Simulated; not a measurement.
# 1 ML Co on Ir(001), 3 substrate layers: which magnetic order is lowest

Aim: find out whether 1 ML Co on Ir(001), 3 substrate layers carries moments, and which collinear order costs least.

Calculated with an electronic-structure code; PBE; plane-wave spin-polarised DFT, collinear, PAW, self-consistent single point; PAW set soft_1.

## (1) The starting structure

The cell holds 4 atoms: 3 Ir and 1 Co. Cell: a = 2.709 Å, b = 2.709 Å, c = 19.596 Å, α = 90.0°, β = 90.0°, γ = 90.0°. pseudomorphic film on the measured substrate lattice, hard-sphere layer spacings, unrelaxed, 14 A of vacuum. Vacuum lies along c.

## (2) Order 1, typed as ferro +

A self-consistent run from these starting moments shows which magnetic state they lead to.

All moments start parallel, the simplest order.

File input.yaml:

```yaml
crystal:
  lattice:
    - [2.709068, 0.0, 0.0]
    - [0.0, 2.709068, 0.0]
    - [0.0, 0.0, 19.595874]
  atoms:
    - { symbol: Ir, position: [0.0, 0.0, 0.357218] }
    - { symbol: Ir, position: [0.5, 0.5, 0.454973] }
    - { symbol: Ir, position: [0.0, 0.0, 0.552729] }
    - { symbol: Co, position: [0.5, 0.5, 0.642782], spin: 2.0 }
magnetization:
  spin_polarized: true
kpoints:
  mp_grid: { grid: [14, 14, 1] }
hamiltonian:
  xc: pbe
  pseudopotentials: { kind: paw, paw: { folder: soft_1 } }
scf:
  occupations: { method: fermi_dirac, width: 0.15 }
  lower_state_search: "off"
checkpoint:
  write: ground.run
  compress: false
  write_wavefunctions: false
  write_every: 100000
output:
  write_density: true
  write_potential: true
  elf: true
  volumetric_format: npy
```

Command:

```bash
> dft run input.yaml --threads 4 --pin off --max-ram 8192MiB --backend cpu --events-out ev --progress --plain --runs-dir out
```

Numbers of over 12 decimals in the logs are rounded to 6 here.

The log of the run:

```text
band count auto-derived: 43 (N_el = 68.0; filled up to band 34; 42 by the electrons, moments and atoms)
Engine: dft, aarch64-unknown-linux-gnu
Pseudopotentials: kind: paw
Pseudopotential: Ir, paw, valence charge 17, recommended cutoff 420 eV (normal), soft_1/Ir.paw
Pseudopotential: Co, paw, valence charge 17, recommended cutoff 420 eV (normal), soft_1/Co.paw
Functional definition: PBE
  parameter kappa = 0.804
  parameter beta = 0.066725
  exchange = pbe_x(kappa = kappa, mu = beta*pi^2/3)
  correlation = pbe_c(beta = beta)
Crystal: 4 atoms, lattice volume = 143.815 Å³
Basis set: ecut = 420 eV, 2869 PW (Γ)
Bands: 43, of which v1, the nominal top of the filled ones, is band 34 counted from 1 (33 counted from 0)
Symmetry: 8 space group operations
Space group: P4mm (ITA 99), of the structure as read, at distance tolerance 5.2e-5 Å
Magnetic group: BNS 99.163 (UNI 823), of the structure as read, at distance tolerance 5.2e-5 Å
k-points: 36 of 196
Non-local potential: Ir, projectors of the file, l = 0: 3, l = 1: 2, l = 2: 2, l = 3: 1
Non-local potential: Co, projectors of the file, l = 0: 3, l = 1: 2, l = 2: 3, l = 3: 1
PAW form: soft (Blöchl's): semilocal exchange-correlation on the pseudo side does not see the compensation charge
PAW one-centre angular grid: Ir, 590 points (default); XC on 64 Gauss nodes
PAW one-centre angular grid: Co, 590 points (default); XC on 64 Gauss nodes
Initial density: superposition of atomic densities (neutral atoms: chi_scale 0, normalization atom)
Starting moments: Σ|m| = 2 μB on 1 of 4 sites
Initial wavefunctions: pseudopotential atomic-orbital guess
Functional: x = pbe(κ = 0.804, μ = 0.219515), c = pbe(β = 0.066725)
SCF iter   1: F=—  HF=-40936.081251 eV  |F-HF|=—  |Δ(HF+E_count)|=         —  Δρ=1.18e-1 (↑3.37e-2 ↓1.18e-1)  dr2=8.89e1  dr2_m=2.72e0  M=0.801 μB ∫|m|=0.851 μB  β_m=0.30  ethr=3.10e-3  ⟨swp⟩=9.2  Hψ=14996  notcnv=0  defer=1
preconditioner: auto → LDOS  [metal: Δε(μ)=0.014 eV  Ē_g=7.086 eV  σ=0.150 eV  W_gap=0.02  n_scr=34 (ndim 8)  ℏωp=18.6 eV  f_vac=0.537  D(μ)=5.21/eV (n_scr^D=42)]
spin=Collinear: LDOS preconditioning applied to the charge; magnetization (m = ρ↑ − ρ↓) channel mixes plain (no charge-response kernel on spin).
SCF iter   2: F=—  HF=-40935.091512 eV  |F-HF|=—  |Δ(HF+E_count)|=   9.90e-1  Δρ=8.49e-2 (↑3.21e-2 ↓8.49e-2)  dr2=6.43e1  dr2_m=1.02e0  M=0.865 μB ∫|m|=0.937 μB  β_m=0.30  ethr=3.10e-3  ⟨swp⟩=2.8  Hψ=5103  notcnv=0  defer=22
SCF iter   3: F=—  HF=-40934.235119 eV  |F-HF|=—  |Δ(HF+E_count)|=   8.56e-1  Δρ=1.30e-2 (↑1.30e-2 ↓1.04e-2)  dr2=4.07e0  dr2_m=3.77e-2  M=1.421 μB ∫|m|=1.527 μB  β_m=1.00  ethr=3.10e-3  ⟨swp⟩=3.8  Hψ=6801  notcnv=0  defer=21
SCF iter   4: F=—  HF=-40934.131261 eV  |F-HF|=—  |Δ(HF+E_count)|=   1.04e-1  Δρ=1.68e-2 (↑1.68e-2 ↓1.30e-2)  dr2=2.75e0  dr2_m=8.89e-3  M=1.488 μB ∫|m|=1.635 μB  β_m=1.00  ethr=3.10e-3  ⟨swp⟩=3.1  Hψ=5397  notcnv=0  defer=16
SCF iter   5: F=—  HF=-40934.131260 eV  |F-HF|=—  |Δ(HF+E_count)|=   6.35e-7  Δρ=2.17e-2 (↑6.88e-3 ↓2.17e-2)  dr2=1.25e0  dr2_m=2.50e-1  M=1.819 μB ∫|m|=1.980 μB  β_m=1.00  ethr=3.10e-3  ⟨swp⟩=2.0  Hψ=3516  notcnv=0  defer=16
SCF iter   6: F=—  HF=-40934.101619 eV  |F-HF|=—  |Δ(HF+E_count)|=   2.96e-2  Δρ=3.42e-3 (↑1.76e-3 ↓3.42e-3)  dr2=4.22e-2  dr2_m=2.67e-3  M=1.864 μB ∫|m|=2.042 μB  β_m=1.00  ethr=1.84e-3  ⟨swp⟩=1.9  Hψ=4139  notcnv=0  defer=16
SCF iter   7: F=—  HF=-40934.153076 eV  |F-HF|=—  |Δ(HF+E_count)|=   5.15e-2  Δρ=1.75e-3 (↑1.24e-3 ↓1.75e-3)  dr2=2.11e-3  dr2_m=2.04e-3  M=1.895 μB ∫|m|=2.084 μB  β_m=0.30  ethr=6.21e-5  ⟨swp⟩=2.0  Hψ=4767  notcnv=0  defer=16
Mixer restart at iter 7: flushing history
spin-set hold released at iteration 7 (site moments contracting): the magnetisation degrees of freedom join the quasi-Newton model from the next iteration; the mixer history was flushed
SCF iter   8: F=—  HF=-40934.184440 eV  |F-HF|=—  |Δ(HF+E_count)|=   3.14e-2  Δρ=4.21e-3 (↑1.91e-3 ↓4.21e-3)  dr2=3.01e-2  dr2_m=1.15e-2  M=1.946 μB ∫|m|=2.141 μB  β_m=0.30  ethr=3.10e-6  ⟨swp⟩=2.1  Hψ=5588  notcnv=0  defer=16
SCF iter   9: F=—  HF=-40934.195526 eV  |F-HF|=—  |Δ(HF+E_count)|=   1.11e-2  Δρ=5.19e-3 (↑2.01e-3 ↓5.19e-3)  dr2=5.61e-2  dr2_m=1.61e-2  M=1.972 μB ∫|m|=2.170 μB  β_m=0.61  ethr=3.10e-6  ⟨swp⟩=2.0  Hψ=4664  notcnv=0  defer=16
SCF iter  10: F=—  HF=-40934.216294 eV  |F-HF|=—  |Δ(HF+E_count)|=   2.08e-2  Δρ=2.62e-3 (↑1.38e-3 ↓2.62e-3)  dr2=3.59e-2  dr2_m=4.51e-3  M=2.038 μB ∫|m|=2.247 μB  β_m=0.82  ethr=3.10e-6  ⟨swp⟩=2.5  Hψ=6232  notcnv=0  defer=16
SCF iter  11: F=—  HF=-40934.231032 eV  |F-HF|=—  |Δ(HF+E_count)|=   1.47e-2  Δρ=5.21e-3 (↑2.40e-3 ↓5.21e-3)  dr2=1.12e-1  dr2_m=2.71e-3  M=2.130 μB ∫|m|=2.362 μB  β_m=0.64  ethr=3.10e-6  ⟨swp⟩=2.7  Hψ=6658  notcnv=0  defer=16
SCF iter  12: F=—  HF=-40934.226448 eV  |F-HF|=—  |Δ(HF+E_count)|=   4.58e-3  Δρ=9.93e-4 (↑9.93e-4 ↓6.23e-4)  dr2=9.21e-3  dr2_m=1.10e-4  M=2.095 μB ∫|m|=2.326 μB  β_m=0.76  ethr=3.10e-6  ⟨swp⟩=3.0  Hψ=6261  notcnv=0  defer=16
SCF iter  13: F=—  HF=-40934.227444 eV  |F-HF|=—  |Δ(HF+E_count)|=   9.96e-4  Δρ=2.10e-4 (↑1.85e-4 ↓2.10e-4)  dr2=1.37e-3  dr2_m=7.75e-6  M=2.078 μB ∫|m|=2.313 μB  β_m=0.63  ethr=3.10e-6  ⟨swp⟩=2.0  Hψ=5766  notcnv=0  defer=16
SCF iter  14: F=—  HF=-40934.227394 eV  |F-HF|=—  |Δ(HF+E_count)|=   4.99e-5  Δρ=1.24e-4 (↑6.62e-5 ↓1.24e-4)  dr2=6.11e-5  dr2_m=5.35e-6  M=2.084 μB ∫|m|=2.320 μB  β_m=0.66  ethr=2.01e-6  ⟨swp⟩=2.1  Hψ=4080  notcnv=0  defer=16
SCF iter  15: F=—  HF=-40934.227399 eV  |F-HF|=—  |Δ(HF+E_count)|=   5.54e-6  Δρ=7.64e-5 (↑3.17e-5 ↓7.64e-5)  dr2=1.29e-5  dr2_m=2.88e-6  M=2.085 μB ∫|m|=2.322 μB  β_m=0.83  ethr=8.98e-8  ⟨swp⟩=2.5  Hψ=4664  notcnv=0  defer=15
SCF iter  16: F=—  HF=-40934.227408 eV  |F-HF|=—  |Δ(HF+E_count)|=   8.28e-6  Δρ=7.22e-5 (↑1.86e-5 ↓7.22e-5)  dr2=1.01e-5  dr2_m=2.56e-6  M=2.085 μB ∫|m|=2.323 μB  β_m=0.86  ethr=1.90e-8  ⟨swp⟩=2.1  Hψ=4490  notcnv=0  defer=15
SCF iter  17: F=—  HF=-40934.227409 eV  |F-HF|=—  |Δ(HF+E_count)|=   1.28e-6  Δρ=3.63e-5 (↑1.07e-5 ↓3.63e-5)  dr2=4.84e-6  dr2_m=6.02e-7  M=2.086 μB ∫|m|=2.323 μB  β_m=0.72  ethr=1.48e-8  ⟨swp⟩=2.5  Hψ=4739  notcnv=0  defer=15
SCF iter  18: F=-40934.227409 eV  HF=-40934.227409 eV  |F-HF|=1.55e-8  |Δ(HF+E_count)|=   2.39e-8  Δρ=6.23e-6 (↑2.56e-6 ↓6.23e-6)  dr2=5.45e-8  dr2_m=1.86e-8  M=2.086 μB ∫|m|=2.323 μB  ethr=1.47e-10  ⟨swp⟩=7.5  Hψ=13246  notcnv=0
SCF 1 converged in 18 iterations: F = -40934.227409 eV  dr2 = 5.45e-8
  greatest PAW one-centre occupation: 1.002 electrons in one spin orbital (limit 2), on the Co atom at site 3 (counted from 0), in its partial waves of l = 1
WARN: The output density's exchange-correlation potential varies sharply where the density is thin. Do not read a vacuum level from v_tot or v_xc, or from such a field of the output density. On a cell that repeats whose density bears no net charge and no dipole along the vacuum's axis use v_es (v_loc + v_h of the components); under efield.dipole_correction with no amplitude use v_es + v_field, which holds any externa [...]
SCF converged after 18 iterations
Magnetization: 2.0855 μB (35.0428 up, 32.9572 down)
Absolute magnetization: 2.3246 μB (∫|ρ↑−ρ↓|, with the PAW one-centre terms)
Spin contamination: 0.2909 ħ² per cell (⟨S²⟩ above its minimum at these occupations)
Per-site moments (μB) at R_I (Å): [(0.039525, 1.117489), (-0.046790, 1.117489), (0.206561, 1.074369), (1.893673, 1.074369)]
Free energy (F): -40934.227409 eV
Harris-Foulkes:  -40934.227409 eV  (|F-HF|=1.55e-8)
Internal energy: -40933.802771 eV  (E = F + TS)
E sigma→0 (E₀):  -40934.015090 eV
Entropy (-TS):   -0.424638 eV (-106.159 meV/atom)
Fermi energy:    5.916231 eV
--- Per-component energies (eV) ---
  E_band       = -1697.477066
  E_kinetic    = 1906.018367
  E_local      = -79030.758619  (includes V_loc(G=0)·N_el)
  E_nonlocal   = 1008.395843
  E_hartree    = 38351.222705
  E_xc         = -778.192156
  E_vxc        = -882.211438  (∫ρ·V_xc dr)
  E_paw        = -29370.192321  (= ΣΔE_a)
  E_vpaw       = -1401.360731  (= ΣTr[D̂ρ^β])
  E_aug_tail   = 0.001026  (compensation charges beyond the density's cutoff)
  E_ewald      = 26979.702384
  E_smearing   = -0.424638  (= −TS)
  E_closure    = 0.000000  (closes the sum)
  Σ components = -40934.227409   (vs F -40934.227409, Δ=0.00e0)
--- Band table (eV; the first three rows and the last of 72) ---
  k-point 0 ↑: bands = [... 30 lower, 4.2361, 4.4610, 5.1435, 5.1435, 5.2624, 6.0794, 6.2181, 6.8731, ... 5 higher]
  k-point 1 ↑: bands = [... 30 lower, 4.2040, 4.4059, 4.8881, 4.9755, 5.4196, 6.0239, 6.0685, 6.6639, ... 5 higher]
  k-point 2 ↑: bands = [... 30 lower, 4.2120, 4.2898, 4.5387, 4.8131, 5.4515, 5.7239, 5.8048, 6.5734, ... 5 higher]
  k-point 35 ↓: bands = [... 30 lower, 6.5861, 6.7679, 6.8258, 7.4706, 7.8209, 8.2638, 9.1537, 9.1537, ... 5 higher]
```

Run time: 21 s. Hardware: 4 threads of Arm Neoverse V2, shared host; peak memory 0.73 GiB; 81 s of CPU time.

Reading the cycles: dr2 is the Hartree energy of the density residual (eV), the measure of convergence; HF is the Harris–Foulkes estimate of the energy, which meets the free energy F at convergence.

Site moment by atom:

| atom | site moment (μB) |
| --- | --- |
| Ir1 | 0.04 |
| Ir2 | -0.05 |
| Ir3 | 0.21 |
| Co4 | 1.89 |

The run ends ferromagnetic, with moments up to 1.89 μB.

Spin density in the ca plane at fractional y = 0.500, with atoms of Ir and Co within 0.2 Å of it.

Ten even steps from '0' (0.0 e/Å³) to '9' (5.2 e/Å³), each cell a mean:
```
00000000000000000000000000000000000000000000
00000000000000000000000000000000000000000000
00000000000000000000000013000000000000000000
00000000000000000000000169200000000000000000
00000000000000000000000035100000000000000000
00000000000000000000000000000000000000000000
00000000000000000000000000000000000000000000
00000000000000000000000000000000000000000000
```
Columns run along c (16.0 Å, from fractional 0.18 to 1.00 of the cell), rows up along a (2.7 Å). Atoms in or near the plane, at fractional coordinates: Ir at (0.45, 0.50), Co at (0.64, 0.50).

Valence density in the ca plane at fractional y = 0.500, with atoms of Ir and Co within 0.2 Å of it. It is the smooth field of the valence electrons, not physical close to the nuclei.

Values in e/Å³, 5 rows by 16 columns, each cell a mean:
```
 0  0  0  0  0  1  0  0  0  0  0  0  0  0  0  0
 0  0  0  0  1  6  1  0  3  7  0  0  0  0  0  0
 0  0  0  0  1  8  2  0  6 19  0  0  0  0  0  0
 0  0  0  0  1  4  1  0  1  3  0  0  0  0  0  0
 0  0  0  0  0  1  0  0  0  0  0  0  0  0  0  0
```
Columns run along c (16.0 Å, from fractional 0.18 to 1.00 of the cell), rows up along a (2.7 Å). Atoms in or near the plane, at fractional coordinates: Ir at (0.45, 0.50), Co at (0.64, 0.50).

ELF in the ca plane at fractional y = 0.500, with atoms of Ir and Co within 0.2 Å of it. It is the smooth field of the valence electrons, not physical close to the nuclei.

Ten even steps from '0' (0.00) to '9' (0.74), each cell a mean:
```
00001234554333443344444322333210000000000000
00000123443334565343343233321110000000000000
00000122333336777533232356421100000000000000
00000112222347767632222389621000000000000000
00000112222347777532222368521100000000000000
00000123333334676433333244321100000000000000
00001234544333443344444222222110000000000000
00001235554333444444444433443210000000000000
```
Columns run along c (16.0 Å, from fractional 0.18 to 1.00 of the cell), rows up along a (2.7 Å). Atoms in or near the plane, at fractional coordinates: Ir at (0.45, 0.50), Co at (0.64, 0.50).

## (3) Run 2 (antiferro q=(1/2,1/2,0) +−)

Wavevectors q are in fractions of the reciprocal vectors of the first cell as typed.

Now an order with opposed moments, at the same cutoff and smearing.

This order needs a doubled cell of 8 atoms.

input.yaml, the sections that differ from step 2:

```yaml
crystal:
  lattice:
    - [5.418136, 0.0, 0.0]
    - [2.709068, 2.709068, 0.0]
    - [0.0, 0.0, 19.595874]
  atoms:
    - { symbol: Ir, position: [0.0, 0.0, 0.357218] }
    - { symbol: Ir, position: [0.5, 0.0, 0.357218] }
    - { symbol: Ir, position: [0.0, 0.5, 0.454973] }
    - { symbol: Ir, position: [0.5, 0.5, 0.454973] }
    - { symbol: Ir, position: [0.0, 0.0, 0.552729] }
    - { symbol: Ir, position: [0.5, 0.0, 0.552729] }
    - { symbol: Co, position: [0.0, 0.5, 0.642782], spin: 2.0 }
    - { symbol: Co, position: [0.5, 0.5, 0.642782], spin: -2.0 }
kpoints:
  mp_grid: { grid: [7, 14, 1] }
# magnetization, hamiltonian, scf, checkpoint: as in step 2
# output: removed
```

The log of the run:

```text
[...]
Crystal: 8 atoms, lattice volume = 287.630 Å³
Basis set: ecut = 420 eV, 5633 PW (Γ)
Bands: 86, of which v1, the nominal top of the filled ones, is band 68 counted from 1 (67 counted from 0)
Symmetry: 8 space group operations
[...]
k-points: 20 of 98
[...]
Starting moments: Σ|m| = 4 μB on 2 of 8 sites
Starting magnetic order: antiferromagnet; a translation exchanges its spin sublattices: spin-degenerate at every k-point
[...]
SCF iter   1: F=—  HF=-81872.094297 eV  |F-HF|=—  |Δ(HF+E_count)|=         —  Δρ=9.13e-2 (↑9.13e-2 ↓9.13e-2)  dr2=1.93e2  dr2_m=6.52e0  M=0.000 μB ∫|m|=1.245 μB  β_m=0.30  ethr=3.10e-3  ⟨swp⟩=8.0  Hψ=7872  notcnv=0  defer=30
[...]
SCF iter  16: F=—  HF=-81868.244684 eV  |F-HF|=—  |Δ(HF+E_count)|=   4.76e-4  Δρ=1.17e-3 (↑1.17e-3 ↓1.17e-3)  dr2=4.00e-2  dr2_m=6.97e-4  M=0.000 μB ∫|m|=3.611 μB  β_m=0.30  ethr=7.01e-7  ⟨swp⟩=2.0  Hψ=1989  notcnv=0  defer=42
[...]
spin-set hold released at iteration 16 (site moments' squared step at or under half its running peak, from the soft ceiling on): the magnetisation degrees of freedom join the quasi-Newton model from the next iteration; the mixer history was flushed
SCF iter  17: F=—  HF=-81868.247546 eV  |F-HF|=—  |Δ(HF+E_count)|=   2.86e-3  Δρ=1.48e-3 (↑1.48e-3 ↓1.48e-3)  dr2=5.57e-2  dr2_m=1.95e-3  M=0.000 μB ∫|m|=3.637 μB  β_m=0.65  ethr=7.01e-7  ⟨swp⟩=2.0  Hψ=3037  notcnv=0  defer=42
[...]
SCF iter  27: F=-81868.251502 eV  HF=-81868.251502 eV  |F-HF|=2.36e-9  |Δ(HF+E_count)|=   2.00e-6  Δρ=2.17e-6 (↑2.17e-6 ↓2.16e-6)  dr2=2.26e-8  dr2_m=5.56e-9  M=0.000 μB ∫|m|=3.682 μB  ethr=7.35e-11  ⟨swp⟩=4.0  Hψ=4641  notcnv=0
SCF 1 converged in 27 iterations: F = -81868.251502 eV  dr2 = 2.26e-8
[...]
SCF converged after 27 iterations
Magnetization: 0.0000 μB (68.0000 up, 68.0000 down)
Absolute magnetization: 3.6875 μB (∫|ρ↑−ρ↓|, with the PAW one-centre terms)
[...]
Per-site moments (μB) at R_I (Å): [(-9.484014497808362e-17, 1.117489), (1.4783469183987747e-16, 1.117489), (-0.056068, 1.117489), (0.056068, 1.117489), (-3.905635832565077e-18, 1.074369), (-3.098393912369272e-17, 1.074369), (1.612305, 1.074369), (-1.612305, 1.074369)]
Free energy (F): -81868.251502 eV
[...]
Internal energy: -81867.265297 eV  (E = F + TS)
E sigma→0 (E₀):  -81867.758399 eV
Entropy (-TS):   -0.986205 eV (-123.276 meV/atom)
Fermi energy:    5.897104 eV
[...]
```

Run time: 24 s. Hardware: 4 threads; peak memory 1.1 GiB; 94 s of CPU time.

Site moment by atom:

| atom | site moment (μB) |
| --- | --- |
| Ir1 | 0.00 |
| Ir2 | 0.00 |
| Ir3 | -0.06 |
| Ir4 | 0.06 |
| Ir5 | 0.00 |
| Ir6 | 0.00 |
| Co7 | 1.61 |
| Co8 | -1.61 |

The run ends antiferromagnetic, with moments up to 1.61 μB, 25.4 meV an atom above the first run in free energy.

## (4) Run 3 (antiferro q=(0,1/2,0) +−)

The density is converged from the given moments; the state reached depends on that start.

The cell is doubled to 8 atoms to hold this order.

This run holds the same structure in another cell (a 5.418 → 2.709 Å, b 3.831 → 5.418 Å, γ 45.0 → 90.0°).

input.yaml, the sections that differ from step 3:

```yaml
crystal:
  lattice:
    - [2.709068, 0.0, 0.0]
    - [0.0, 5.418136, 0.0]
    - [0.0, 0.0, 19.595874]
  atoms:
    - { symbol: Ir, position: [0.0, 0.0, 0.357218] }
    - { symbol: Ir, position: [0.0, 0.5, 0.357218] }
    - { symbol: Ir, position: [0.5, 0.25, 0.454973] }
    - { symbol: Ir, position: [0.5, 0.75, 0.454973] }
    - { symbol: Ir, position: [0.0, 0.0, 0.552729] }
    - { symbol: Ir, position: [0.0, 0.5, 0.552729] }
    - { symbol: Co, position: [0.5, 0.25, 0.642782], spin: 2.0 }
    - { symbol: Co, position: [0.5, 0.75, 0.642782], spin: -2.0 }
kpoints:
  mp_grid: { grid: [14, 7, 1] }
# magnetization, hamiltonian, scf, checkpoint: as in step 3
```

The log of the run:

```text
[...]
Crystal: 8 atoms, lattice volume = 287.630 Å³
Basis set: ecut = 420 eV, 5651 PW (Γ)
Bands: 86, of which v1, the nominal top of the filled ones, is band 68 counted from 1 (67 counted from 0)
Symmetry: 4 space group operations
[...]
k-points: 32 of 98
[...]
Starting moments: Σ|m| = 4 μB on 2 of 8 sites
[...]
Per-site moments (μB) at R_I (Å): [(8.963086588269007e-17, 1.117489), (-9.903225992655541e-17, 1.117489), (0.065900, 1.117489), (-0.065900, 1.117489), (2.3266369816608086e-16, 1.074369), (-1.790113077980134e-16, 1.074369), (1.715273, 1.074369), (-1.715273, 1.074369)]
Free energy (F): -81868.351280 eV
[...]
Internal energy: -81867.418759 eV  (E = F + TS)
E sigma→0 (E₀):  -81867.885020 eV
Entropy (-TS):   -0.932520 eV (-116.565 meV/atom)
Fermi energy:    5.927560 eV
[...]
[key lines of the parts left out:]
SCF converged after 29 iterations
Magnetization: 0.0000 μB (68.0000 up, 68.0000 down)
```

The job ended after 38 s (4 threads; peak memory 1.3 GiB).

Site moment by atom:

| atom | site moment (μB) |
| --- | --- |
| Ir1 | 0.00 |
| Ir2 | 0.00 |
| Ir3 | 0.07 |
| Ir4 | -0.07 |
| Ir5 | 0.00 |
| Ir6 | 0.00 |
| Co7 | 1.72 |
| Co8 | -1.72 |

The run ends antiferromagnetic, with moments up to 1.72 μB, 12.9 meV an atom above the first run in free energy.

## (5) The states side by side

Lowest of the starts tried; no proof of the ground state. Ranking, by row:

```csv
typed order,final state,order kept,energy over the lowest (meV an atom),energy (meV a magnetic atom),largest moment (μB),net moment (μB a cell),atoms
ferro +,ferromagnetic,yes,0,0,1.894,2.086,4
"antiferro q=(0,1/2,0) +-",antiferromagnetic,yes,12.94,51.77,1.715,0,8
"antiferro q=(1/2,1/2,0) +-",antiferromagnetic,yes,25.41,101.7,1.612,0,8
```

## (6) Check by the couplings

Couplings from a run on the lowest state (constrained moments), the nearest shells, then any above a tenth of the largest J:

```csv
pair,distance (Å),mean J (meV),range within the shell (meV)
Co–Co,2.71,16.5,0
Co–Co,3.83,-1.22,0
Co–Co,5.42,-0.788,0
Co–Co,6.06,-0.0768,0
Co–Co,7.66,0.0609,0
Co–Co,8.13,-0.381,0
```

With E = −Σ J e·e over ordered pairs, summed pair by pair out to 8.57 Å, the orders cost (meV a magnetic atom):

```
               typed order  self-consistent  from the couplings
                   ferro +              0.0                 0.0
  antiferro q=(0,1/2,0) +-             51.8                58.2
antiferro q=(1/2,1/2,0) +-            101.7               127.9
```

## (7) What came out

- lowest state found: ferromagnetic (typed ferro +)
- largest site moment in that state: 1.89 μB
- net moment a cell in that state: 2.09 μB
- next state: antiferromagnetic, 51.8 meV a magnetic atom higher

In words: Of the runs that finished, the ferromagnetic state from the start «ferro +» lies lowest, with moments up to 1.89 μB, 52 meV a magnetic atom below the next, an antiferromagnetic state. The couplings rank the orders as the self-consistent runs do; the largest miss is 26.3 meV, on an order at 102 meV. These are free energies at a smearing of 0.15 eV; extrapolated to zero width the step to the next state is 72.6 meV a magnetic atom.

What this leaves open: Only free energies at a smearing of 0.15 eV are compared; with states at the Fermi level the differences shift at zero width. Only 3 distinct collinear end states were compared; further patterns, canted and longer-period orders are not in the ranking. The program's own search for lower states was off in the run that this rests on.

[Logs and program files are shortened in this print: banners, set-up blocks, solver, clock and traceback lines can be left out without a mark of their own.]

[Logs are printed without paths, hosts, clocks, repeated set-up lines and the standing remarks that a program may print on its own settings, such as how far it seeks lower states.]

[Hosts, paths, dates, database ids (printed as entryN), source tags and the programs' standing remarks are cut or masked in the printed files.]

[Where a cell is said to come from a database of computed structures, the database is the Materials Project.]
